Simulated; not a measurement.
# Calculated records

```cif
data_inf
_symmetry_space_group_name_H-M 'P6_3mc'
_symmetry_Int_Tables_number 186
_cell_length_a 3.6423
_cell_length_b 3.6423
_cell_length_c 8.9297
_cell_angle_alpha 90.000
_cell_angle_beta 90.000
_cell_angle_gamma 120.000
_cell_volume 102.59
loop_
_atom_site_label
_atom_site_type_symbol
_atom_site_symmetry_multiplicity
_atom_site_Wyckoff_symbol
_atom_site_fract_x
_atom_site_fract_y
_atom_site_fract_z
_atom_site_occupancy
In1 In 2 b 0.33333 0.66667 0.00813 1
F1 F 2 b 0.33333 0.66667 0.36687 1
_calc_subject 'InF (model cell, started as wurtzite): relaxing the cell for a phonon run'
_calc_method 'DFT PBE, scalar-relativistic, plane waves, PAW'
_calc_program 'unnamed code'
_calc_settings_of_one_run 'cutoff 420 eV, 9×9×4 k-mesh, fixed occupations'
_calc_cost '4 runs, 5.7 min in all on 4 threads of Arm Neoverse N1, shared host (the runs of this entry)'
_calc_notes 'The structure was built from a prototype and need not be the compound’s stable phase. The starting cell was built on a prototype and not taken from a measurement, so the phase need not exist.'
_calc_space_group_after_relaxation_within_0p01_a 'P6_3mc'
_calc_lattice_constant_a '3.642 Å'
_calc_lattice_constant_b '3.642 Å'
_calc_lattice_constant_c '8.930 Å'
_calc_volume_per_atom '25.6 Å³'
_calc_gap_on_the_k_mesh '1.67 eV'
```

[Logs are printed without paths, hosts, clocks, repeated set-up lines and the standing remarks that a program may print on its own settings, such as how far it seeks lower states.]

[Hosts, paths, dates, database ids (printed as entryN), source tags and the programs' standing remarks are cut or masked in the printed files.]
